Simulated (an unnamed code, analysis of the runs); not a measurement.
# Scatterers in a linear C chain, part 3 of 5

Aim: how strongly do single defects scatter electrons in this chain?

unnamed code; DFT PBE, plane waves, PAW; relaxation of a chain's period (the session's first sound run).

So far, transmission at the energy nearest the Fermi level, one spin: step 4 (transmission, 16 atoms, defect one atom moved sideways, not …) 0.989.

### Step 6. Relaxing the junction, 16 atoms, spin none, defect one C replaced by Ag

This step: DFT PBE, plane waves, PAW; relaxation of a junction in a chain, ends held (unnamed code).

System of this step: linear C chain, one C replaced by Ag. The cell holds 16 atoms: 15 C and 1 Ag. Its edges and angles: a = 7.500 Å, b = 7.500 Å, c = 21.762 Å, α = 90.0°, β = 90.0°, γ = 90.0°. Regions: held atoms, 7 atoms (7 C); free atoms, 9 atoms (8 C and 1 Ag). Vacuum lies along a and b. The structure's axis is c.

9 atoms at the defect are free to relax, while 7 stay where the perfect chain has them, so that the ends still repeat as a lead.

The input, input.yaml:

```yaml
crystal:
  lattice:
    - [7.5, 0.0, 0.0]
    - [0.0, 7.5, 0.0]
    - [0.0, 0.0, 21.7622488094]
  atoms:
    - { symbol: C, position: [0.5, 0.5, 0.0] }
    - { symbol: C, position: [0.5, 0.5, 0.058933043] }
    - { symbol: C, position: [0.5, 0.5, 0.117866087] }
    - { symbol: C, position: [0.5, 0.5, 0.17679913] }
    - { symbol: C, position: [0.5, 0.5, 0.235732173] }
    - { symbol: C, position: [0.5, 0.5, 0.294665216] }
    - { symbol: C, position: [0.5, 0.5, 0.35359826] }
    - { symbol: C, position: [0.5, 0.5, 0.412531303] }
    - { symbol: Ag, position: [0.5, 0.5, 0.5] }
    - { symbol: C, position: [0.5, 0.5, 0.587468697] }
    - { symbol: C, position: [0.5, 0.5, 0.64640174] }
    - { symbol: C, position: [0.5, 0.5, 0.705334784] }
    - { symbol: C, position: [0.5, 0.5, 0.764267827] }
    - { symbol: C, position: [0.5, 0.5, 0.82320087] }
    - { symbol: C, position: [0.5, 0.5, 0.882133913] }
    - { symbol: C, position: [0.5, 0.5, 0.941066957] }
kpoints:
  mp_grid: { grid: [1, 1, 3] }
scf:
  occupations: { method: fermi_dirac, width: 0.05 }
hamiltonian:
  xc: pbe
relax:
  constraints: [{ sites: [0, 1, 2, 3, 13, 14, 15] }]
  f_tol: 0.03
  max_steps: 40
```

Run with:

```sh
$ dft run input.yaml --threads 4 --pin off --max-ram 8192MiB --backend cpu --events-out ev --progress --plain --runs-dir out
```

Numbers of over 12 decimals in the logs are rounded to 6 here.

The log of the run:

```text
[...]
Crystal: 16 atoms, lattice volume = 1224.126 Å³
Basis set: ecut = 420 eV, 23945 PW (Γ), exchange–correlation on 108×108×300 points (8 copies of the dense FFT grid, shifted against one another)
Bands: 56, of which v1, the nominal top of the filled ones, is band 40 counted from 1 (39 counted from 0)
Symmetry: 16 space group operations
[...]
k-points: 2 of 3
[...]
SCF iter   1: F=—  HF=-11336.797511 eV  |F-HF|=—  |Δ(HF+E_count)|=         —  Δρ=4.60e-3  dr2=6.67e-1  ethr=1.77e-3  ⟨swp⟩=8.0  Hψ=550  notcnv=0  defer=7
[...]
SCF iter   8: F=-11336.725151 eV  HF=-11336.725150 eV  |F-HF|=1.53e-6  |Δ(HF+E_count)|=   1.66e-5  Δρ=2.62e-5  dr2=1.02e-5  ethr=2.85e-8  ⟨swp⟩=5.0  Hψ=363  notcnv=0
SCF 1 converged in 8 iterations: F = -11336.725151 eV  dr2 = 1.02e-5
[...]
relax step   1: F+E_penalty+E_count = -11336.72515144 eV  Δ(F+E_penalty+E_count) = +0.000e0 eV  max|allowed force component| = 2.809e0 eV/Å  Δτ_max = 0.0000 Å  (8 SCF iters, dr2 threshold 2.25e-5 eV, accepted)
[...]
SCF iter   7: F=-11336.870543 eV  HF=-11336.870552 eV  |F-HF|=9.06e-6  |Δ(HF+E_count)|=   2.34e-6  Δρ=3.50e-5  dr2=3.02e-5  ethr=1.27e-7  ⟨swp⟩=3.0  Hψ=374  notcnv=0
SCF 2 converged in 7 iterations: F = -11336.870543 eV  dr2 = 3.02e-5
relax step   2: F+E_penalty+E_count = -11336.87054284 eV  Δ(F+E_penalty+E_count) = -1.454e-1 eV  max|allowed force component| = 1.039e0 eV/Å  Δτ_max = 0.0300 Å  (7 SCF iters, dr2 threshold 1.00e-4 eV, accepted)
SCF iter   1: F=—  HF=-11336.898745 eV  |F-HF|=—  |Δ(HF+E_count)|=         —  Δρ=1.46e-3  dr2=5.33e-2  ethr=2.51e-4  ⟨swp⟩=4.5  Hψ=280  notcnv=0  defer=15
[...]
SCF iter   7: F=-11336.888954 eV  HF=-11336.888956 eV  |F-HF|=1.47e-6  |Δ(HF+E_count)|=   9.75e-7  Δρ=2.20e-5  dr2=8.71e-6  ethr=8.55e-8  ⟨swp⟩=4.0  Hψ=336  notcnv=0
SCF 3 converged in 7 iterations: F = -11336.888954 eV  dr2 = 8.71e-6
relax step   3: F+E_penalty+E_count = -11336.88895435 eV  Δ(F+E_penalty+E_count) = -1.841e-2 eV  max|allowed force component| = 7.831e-2 eV/Å  Δτ_max = 0.0118 Å  (7 SCF iters, dr2 threshold 6.75e-5 eV, accepted)
SCF iter   1: F=—  HF=-11336.889587 eV  |F-HF|=—  |Δ(HF+E_count)|=         —  Δρ=1.24e-4  dr2=4.62e-4  ethr=4.04e-6  ⟨swp⟩=3.0  Hψ=173  notcnv=0  defer=15
[...]
SCF iter   7: F=-11336.889081 eV  HF=-11336.889081 eV  |F-HF|=2.38e-8  |Δ(HF+E_count)|=   5.55e-8  Δρ=1.87e-6  dr2=9.66e-8  ethr=1.27e-10  ⟨swp⟩=3.5  Hψ=445  notcnv=0
SCF 4 converged in 7 iterations: F = -11336.889081 eV  dr2 = 9.66e-8
relax step   4: F+E_penalty+E_count = -11336.88908134 eV  Δ(F+E_penalty+E_count) = -1.270e-4 eV  max|allowed force component| = 1.086e-2 eV/Å  Δτ_max = 0.0008 Å  (7 SCF iters, accepted)
SCF converged after 7 iterations
Free energy (F): -11336.889081 eV
[...]
Internal energy: -11336.798516 eV  (E = F + TS)
E sigma→0 (E₀):  -11336.843799 eV
Entropy (-TS):   -0.090565 eV (-5.660 meV/atom)
Fermi energy:    -3.714080 eV
[...]
--- Forces (eV/Å), atoms counted from 1 ---
  atom   1  C      0.00000000     0.00000000     0.00000000
  atom   2  C      0.00000000     0.00000000    -0.40676739
  atom   3  C      0.00000000     0.00000000     0.88560230
  atom   4  C      0.00000000     0.00000000    -1.41622805
  atom   5  C      0.00000000     0.00000000    -0.00246497
  atom   6  C      0.00000000     0.00000000     0.01086224
  atom   7  C      0.00000000     0.00000000     0.00614402
  atom   8  C      0.00000000     0.00000000    -0.00992694
  atom   9  Ag     0.00000000     0.00000000     0.00000000
  atom  10  C      0.00000000     0.00000000     0.00992694
  atom  11  C      0.00000000     0.00000000    -0.00614402
  atom  12  C      0.00000000     0.00000000    -0.01086224
  atom  13  C      0.00000000     0.00000000     0.00246497
  atom  14  C      0.00000000     0.00000000     1.41622805
  atom  15  C      0.00000000     0.00000000    -0.88560230
  atom  16  C      0.00000000     0.00000000     0.40676739
  max |Σ_I F_I| component: 5.55e-17 eV/Å
--- Relaxed structure (4 steps of the walk, 4 accepted, 0 SCFs on fresh bases) ---
  F+E_penalty+E_count = -11336.88908134 eV   max|allowed force component| = 1.086e-2 eV/Å
  atoms:
    - { symbol: C, position: [0.5, 0.5, 0.0] }
    - { symbol: C, position: [0.5, 0.5, 0.058933043] }
    - { symbol: C, position: [0.5, 0.5, 0.117866] }
    - { symbol: C, position: [0.5, 0.5, 0.17679913] }
    - { symbol: C, position: [0.5, 0.5, 0.235798] }
    - { symbol: C, position: [0.5, 0.5, 0.293428] }
    - { symbol: C, position: [0.5, 0.5, 0.353212] }
    - { symbol: C, position: [0.5, 0.5, 0.410638] }
    - { symbol: Ag, position: [0.5, 0.5, 0.500000] }
    - { symbol: C, position: [0.5, 0.5, 0.589362] }
    - { symbol: C, position: [0.5, 0.5, 0.646788] }
    - { symbol: C, position: [0.5, 0.5, 0.706572] }
    - { symbol: C, position: [0.5, 0.5, 0.764202] }
    - { symbol: C, position: [0.5, 0.5, 0.823201] }
    - { symbol: C, position: [0.5, 0.5, 0.882134] }
    - { symbol: C, position: [0.5, 0.5, 0.941067] }
```

The job ended after 6.9 s (4 threads of Intel Xeon Platinum 8488C (Sapphire Rapids), shared host; peak memory 1.3 GiB; 25 s of CPU time).

The steps of the relaxation:

```csv
step,energy less that of the first step (eV),largest force component (eV/Å)
1,0.0000,2.8094
2,-0.1454,1.0393
3,-0.1638,0.0783
4,-0.1639,0.0109
```

Forces are held to the 16 operations that the run works with; a distortion that breaks them can't arise in this run.

The atoms that moved most (Å):

```csv
atom,dx,dy,dz,length
C8,0.000,0.000,-0.041,0.041
C10,0.000,0.000,0.041,0.041
C6,0.000,0.000,-0.027,0.027
C12,0.000,0.000,0.027,0.027
C7,0.000,0.000,-0.008,0.008
C11,0.000,0.000,0.008,0.008
```

Numbers from this step:

| Quantity | Value |
| --- | --- |
| energy at zero smearing | -11336.8438 eV |

The largest force component on a free atom ends at 0.011 eV/Å, under the limit of 0.03. Ag ends nearest to C at 1.94 Å and C at 1.94 Å.

### Step 7. Transmission between the leads, 16 atoms, defect one C replaced by Ag

This step: DFT PBE, plane waves, PAW; transmission of a junction in a chain (unnamed code).

The transmission is computed for this geometry in the same way.

The input, input.yaml:

```yaml
crystal:
  lattice:
    - [7.5, 0.0, 0.0]
    - [0.0, 7.5, 0.0]
    - [0.0, 0.0, 21.7622488094]
  atoms:
    - { symbol: C, position: [0.5, 0.5, 0.0] }
    - { symbol: C, position: [0.5, 0.5, 0.058933043] }
    - { symbol: C, position: [0.5, 0.5, 0.117866087] }
    - { symbol: C, position: [0.5, 0.5, 0.17679913] }
    - { symbol: C, position: [0.5, 0.5, 0.2357975332] }
    - { symbol: C, position: [0.5, 0.5, 0.2934278401] }
    - { symbol: C, position: [0.5, 0.5, 0.3532116302] }
    - { symbol: C, position: [0.5, 0.5, 0.4106375438] }
    - { symbol: Ag, position: [0.5, 0.5, 0.5] }
    - { symbol: C, position: [0.5, 0.5, 0.5893624562] }
    - { symbol: C, position: [0.5, 0.5, 0.6467883698] }
    - { symbol: C, position: [0.5, 0.5, 0.7065721599] }
    - { symbol: C, position: [0.5, 0.5, 0.7642024668] }
    - { symbol: C, position: [0.5, 0.5, 0.82320087] }
    - { symbol: C, position: [0.5, 0.5, 0.882133913] }
    - { symbol: C, position: [0.5, 0.5, 0.941066957] }
kpoints:
  mp_grid: { grid: [1, 1, 6] }
scf:
  occupations: { method: fermi_dirac, width: 0.05 }
hamiltonian:
  xc: pbe
output:
  transmission:
    e_range: [-2, 2]
    de: 0.035
    kmesh: [1, 1]
    reduced_basis: true
    leads: [[15, 0]]
  dos: { projected: true, e_range: [-4, 3] }
  write_potential: true
  write_density: true
  volumetric_format: npy
```

The log of the run:

```text
[...]
Crystal: 16 atoms, lattice volume = 1224.126 Å³
Basis set: ecut = 420 eV, 23945 PW (Γ)
Bands: 56, of which v1, the nominal top of the filled ones, is band 40 counted from 1 (39 counted from 0)
Symmetry: 16 space group operations
[...]
k-points: 4 of 6
[...]
SCF iter   1: F=—  HF=-11336.982274 eV  |F-HF|=—  |Δ(HF+E_count)|=         —  Δρ=4.74e-3  dr2=6.96e-1  ethr=1.77e-3  ⟨swp⟩=7.2  Hψ=1067  notcnv=0  defer=21
[...]
SCF iter  12: F=-11336.902816 eV  HF=-11336.902816 eV  |F-HF|=7.76e-9  |Δ(HF+E_count)|=   1.50e-7  Δρ=1.28e-6  dr2=2.87e-8  ethr=1.27e-10  ⟨swp⟩=25.8  Hψ=1567  notcnv=0
SCF 1 converged in 12 iterations: F = -11336.902816 eV  dr2 = 2.87e-8
[...]
transmission: 28 of 168 steps passed
transmission: 56 of 168 steps passed
[...]
transmission: 168 of 168 steps passed
[...]
SCF converged after 12 iterations
Free energy (F): -11336.902816 eV
[...]
Internal energy: -11336.830679 eV  (E = F + TS)
E sigma→0 (E₀):  -11336.866748 eV
Entropy (-TS):   -0.072137 eV (-4.509 meV/atom)
Fermi energy:    -3.717549 eV
[...]
--- Band table (eV) ---
  k-point 0: bands = [... 36 lower, -5.1865, -4.9457, -4.9457, -3.4621, -3.4621, -2.3103, -2.3103, -0.3920, ... 12 higher]
  k-point 1: bands = [... 36 lower, -5.1865, -4.8623, -4.8623, -3.5376, -3.5376, -2.2290, -2.2290, -0.5277, ... 12 higher]
  k-point 2: bands = [... 36 lower, -5.1865, -4.7069, -4.7069, -3.6876, -3.6876, -2.0653, -2.0653, -0.7548, ... 12 higher]
  k-point 3: bands = [... 36 lower, -5.1865, -4.6262, -4.6262, -3.7677, -3.7677, -1.9772, -1.9772, -0.8644, ... 12 higher]
--- Transmission ---
  basis      : 497 plane waves across, 28 finite elements along
  points     : 1, standing for a mesh of 1 x 1
[...]
filled         : 159.2 meV over the level at which it is neutral
    channels       : 2.000000e0 a spin
[...]
junction   : crystal 0 to crystal 0, 0.11 to 20.59 Å
    transmission   : 2.670338e-1 a spin
[...]
conductance    : 3.6711e13 S/m² at 300 K (3.6701e13 on every other energy)
[...]
resistance     : 2.3610e-2 Ω µm² beyond half of each lead's own
```

The job ended after 13 s (4 threads; peak memory 1.9 GiB; 48 s of CPU time).

Numbers from this step:

```
energy at zero smearing                                      : -11336.8667 eV
transmission at the energy nearest the Fermi level, one spin : 0.2670
step of the lead's Hamiltonian                               : 28 meV
conductance of the junction                                  : 0.2665 G₀
```

Transmission, one spin against energy, zero at the Fermi level:

energy (eV), transmission, one spin and a bar from the least value:
```
   -2.000      0.469 ##############################
   -1.790      0.452 ############################
   -1.615      0.440 ###########################
   -1.405      0.429 #########################
   -1.195      0.415 ########################
   -0.985      0.398 ######################
   -0.810      0.379 ####################
   -0.600      0.352 #################
   -0.390      0.321 #############
   -0.215      0.296 ###########
   -0.005      0.267 #######
    0.205      0.243 #####
    0.415      0.224 ###
    0.590      0.213 #
    0.800      0.204 
    1.010      0.201 
    1.185      0.203 
    1.395      0.209 #
    1.605      0.222 ##
    1.815      0.239 ####
```

The open channels of the lead, one spin stays at 2 for energy from -2 to 1.99 eV.

Projected DOS an atom over height of the atomic layer and energy from the Fermi level. Layers: C C C C C C C C Ag C C C C C C C (hydrogen named only where alone); broadened by a Gaussian of 0.15 eV, since few k-points sample the long cell.

Values in states/eV, 22 rows by 16 columns, each cell a mean:
```
0.6 0.0 0.5 0.3 0.2 0.5 0.0 0.6 0.0 0.6 0.0 0.5 0.2 0.3 0.5 0.0
0.1 0.0 0.1 0.0 0.0 0.1 0.0 0.1 0.0 0.1 0.0 0.1 0.0 0.0 0.1 0.0
0.0 0.0 0.0 0.0 0.0 0.0 0.0 0.0 0.0 0.0 0.0 0.0 0.0 0.0 0.0 0.0
0.0 0.0 0.0 0.0 0.0 0.0 0.0 0.0 0.0 0.0 0.0 0.0 0.0 0.0 0.0 0.0
0.0 0.4 0.0 0.4 0.0 0.3 0.1 0.4 0.1 0.4 0.1 0.3 0.0 0.4 0.0 0.4
0.0 1.0 0.0 1.0 0.1 0.9 0.1 0.9 0.2 0.9 0.1 0.9 0.1 1.0 0.0 1.0
0.0 0.5 0.0 0.5 0.0 0.4 0.0 0.5 0.1 0.5 0.0 0.4 0.0 0.5 0.0 0.5
0.0 0.0 0.0 0.0 0.0 0.0 0.0 0.0 0.0 0.0 0.0 0.0 0.0 0.0 0.0 0.0
0.1 0.0 0.1 0.0 0.1 0.0 0.0 0.1 0.0 0.1 0.0 0.0 0.1 0.0 0.1 0.0
0.6 0.0 0.5 0.1 0.4 0.2 0.3 0.5 0.3 0.5 0.3 0.2 0.4 0.1 0.5 0.0
0.8 0.0 0.8 0.2 0.6 0.4 0.4 0.9 0.7 0.9 0.4 0.4 0.6 0.2 0.8 0.0
0.3 0.0 0.2 0.1 0.2 0.1 0.1 0.7 3.2 0.7 0.1 0.1 0.2 0.1 0.2 0.0
0.0 0.0 0.0 0.0 0.1 0.0 0.1 0.4 2.6 0.4 0.1 0.0 0.1 0.0 0.0 0.0
0.0 0.5 0.2 0.2 0.4 0.0 0.5 0.4 0.6 0.4 0.5 0.0 0.4 0.2 0.2 0.5
0.0 0.8 0.3 0.3 0.8 0.0 0.8 0.7 0.4 0.7 0.8 0.0 0.8 0.3 0.3 0.8
0.0 0.3 0.1 0.1 0.3 0.0 0.3 0.3 0.1 0.3 0.3 0.0 0.3 0.1 0.1 0.3
0.2 0.1 0.1 0.2 0.0 0.1 0.2 0.1 0.3 0.1 0.2 0.1 0.0 0.2 0.1 0.1
0.8 0.2 0.3 0.8 0.1 0.3 0.8 0.3 3.9 0.3 0.8 0.3 0.1 0.8 0.3 0.2
0.6 0.2 0.2 0.7 0.1 0.2 0.7 0.4 9.9 0.4 0.7 0.2 0.1 0.7 0.2 0.2
0.1 0.1 0.2 0.1 0.1 0.2 0.2 1.2 3.6 1.2 0.2 0.2 0.1 0.1 0.2 0.1
0.1 0.5 0.6 0.2 0.2 0.7 0.5 2.3 1.8 2.3 0.5 0.7 0.2 0.2 0.6 0.5
0.1 0.5 0.8 0.2 0.2 0.7 0.6 0.7 1.3 0.7 0.6 0.7 0.2 0.2 0.8 0.5
```
Columns: height of the atomic layer (Å) from 0 to 20.5 (not evenly spaced); rows upwards: energy from the Fermi level (eV) from -3.98 to 1.47.

The conductance is 0.267 G₀, with 2 channels a spin open in the lead. The lead's Hamiltonian steps by 28.0 meV, which the program calls too much for a lead. The largest term of the program's error estimate is 8 %.

### Step 8. Conductance and thermopower from T(E), 16 atoms

This step: Landauer integrals over the computed T(E), interpolated linearly between its energies (analysis of the runs above).

Numbers from this step:

* conductance at 300 K, interpolated from T(E): 0.2665 G₀
* thermopower at 300 K: 3.464 μV/K
* Lorenz number over L0: 1.000

T(E) held rigid; rough near sharp steps of T(E). The conductance at 300 K by shift of the leads' level:

```csv
shift of the leads' level (eV),conductance at 300 K (G₀)
-1.6,0.439
-1.4,0.428
-1.2,0.416
-1.0,0.399
-0.8,0.378
-0.6,0.352
-0.4,0.323
-0.2,0.294
0.0,0.267
0.2,0.243
0.4,0.225
0.6,0.212
0.8,0.204
1.0,0.201
1.2,0.203
1.4,0.210
1.6,0.221
```

T(E) held rigid; rough near sharp steps of T(E). Table of thermopower at 300 K by shift of the leads' level:

```csv
shift of the leads' level (eV),thermopower at 300 K (μV/K)
-1.65,1.01
-1.55,0.952
-1.40,0.978
-1.30,1.08
-1.20,1.24
-1.10,1.46
-0.95,1.87
-0.85,2.17
-0.75,2.48
-0.65,2.78
-0.50,3.16
-0.40,3.35
-0.30,3.48
-0.15,3.55
-0.05,3.51
0.05,3.40
0.15,3.22
0.30,2.85
0.40,2.54
0.50,2.19
0.65,1.60
0.75,1.19
0.85,0.757
0.95,0.321
1.10,-0.333
1.20,-0.761
1.30,-1.18
1.40,-1.58
1.55,-2.14
1.65,-2.48
```

The two levels move by half the bias each and T(E) is held rigid. Current from the zero-bias T(E) against bias:

```csv
bias (V),current from the zero-bias T(E) (μA)
0.000,0
0.100,2.07
0.200,4.13
0.300,6.20
0.400,8.28
0.500,10.4
0.600,12.5
0.700,14.6
0.800,16.7
0.900,18.8
1.000,21.0
1.100,23.1
1.200,25.3
1.300,27.5
1.400,29.7
1.500,31.9
1.600,34.2
1.700,36.4
1.800,38.7
1.900,41.0
2.000,43.3
```

The thermopower is 3.46 μV/K. The Lorenz ratio is 1.00, where the Wiedemann-Franz law gives 1. Moving the level by up to 0.1 eV either way gives 3.3 to 3.5 μV/K.

(Continued in part 4 of 5.)

[Logs are printed without paths, hosts, clocks, repeated set-up lines and the standing remarks that a program may print on its own settings, such as how far it seeks lower states.]

[Hosts, paths, dates, database ids (printed as entryN), source tags and the programs' standing remarks are cut or masked in the printed files.]
